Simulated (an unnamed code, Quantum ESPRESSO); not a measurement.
## InAs (001), zinc blende: biaxial strain and the free axis

A thin film takes the in-plane lattice of its substrate and is free along the normal. How do the free axis and the stress follow the misfit? The strained cell has c along the film normal; unstrained it is a = 4.3050 Å, b = 4.3050 Å, c = 6.0882 Å, α = 90.00°, β = 90.00°, γ = 90.00°, with 4 atoms.

Calculated with Quantum ESPRESSO 7.5, PBEsol, GBRV 1.5 ultrasoft potentials, cutoff 680 eV, Fermi–Dirac smearing 0.02 eV, k-mesh 7×7×5, no spin polarisation, no spin-orbit coupling.

Relaxed positions at 0 %:

```csv
atom,x,y,z
In,0.0000,0.0000,0.0000
In,0.5000,0.5000,0.5000
As,0.5000,0.0000,0.7500
As,0.0000,0.5000,0.2500
```

```csv
ε∥ (%),a (Å),c (Å),ε⊥ (%),"σ (GPa, tension positive)"
−3,4.1758,6.2840,3.216,−2.51
−2,4.2189,6.2192,2.152,−1.63
−1,4.2619,6.1537,1.076,−0.81
0,4.3050,6.0871,−0.017,−0.04
1,4.3480,6.0156,−1.193,0.64
3,4.4341,5.8754,−3.495,1.95
```

**Question.** Fit both responses and give the free strain and the stress at +2 %, a row left out above.

Least squares with y = y0 + y1 ε + y2 ε² (ε in %) gives ε⊥ = −0.037 + (−1.1197) ε + (−0.0116) ε² and σ = −0.05 + (0.741) ε + (−0.025) ε² GPa. The linear terms put the ratio of free to applied strain at −1.120 and the biaxial modulus at 74 GPa.

At +2 % the free strain comes out as −2.323 %. The run itself gives −2.332 %, so the estimate misses by 0.009 %; the fitted rows themselves lie up to 0.025 % off the law.

The stress comes out as 1.33 GPa. The run itself gives 1.31 GPa, so the estimate misses by 0.02 GPa; the fitted rows themselves lie up to 0.02 GPa off the law.

For a cubic crystal strained in (001), ε⊥/ε∥ = −R with R = 2C12/C11, the modulus is C11 + C12 − 2C12²/C11 = C11(1 + R/2 − R²/2), so C11 = 79 GPa and C12 = 44 GPa.

The negative ε² term means that the crystal stiffens in compression and softens in tension.

The same fit over all rows at other levels or in other programs gives the strain ratio = −1.142 with LDA (Quantum ESPRESSO, GBRV), −1.133 with PBEsol (Quantum ESPRESSO, PseudoDojo) and −1.134 with PBEsol (unnamed code).

Measured cost of this study's runs, whether or not they are used above (InAs), on shared hosts:

| program | run | level | atoms | k-mesh | cutoff | hardware | runs | wall time |
| --- | --- | --- | --- | --- | --- | --- | --- | --- |
| unnamed code | cell relaxation | PBEsol | 2 | 8×8×8 | 600 eV | 8 threads of Arm Neoverse V1 | 1 | 3.2 s |
| unnamed code | cell relaxation | PBEsol | 4 | 7×7×5 | 600 eV | 8 threads of Arm Neoverse V1 | 4 | 6.6 to 9.6 s each |
| unnamed code | cell relaxation and bands | PBEsol | 4 | 7×7×5 | 600 eV | 8 threads of Arm Neoverse V1 | 3 | 15 to 18 s each |

[Logs are printed without paths, hosts, clocks, repeated set-up lines and the standing remarks that a program may print on its own settings, such as how far it seeks lower states.]
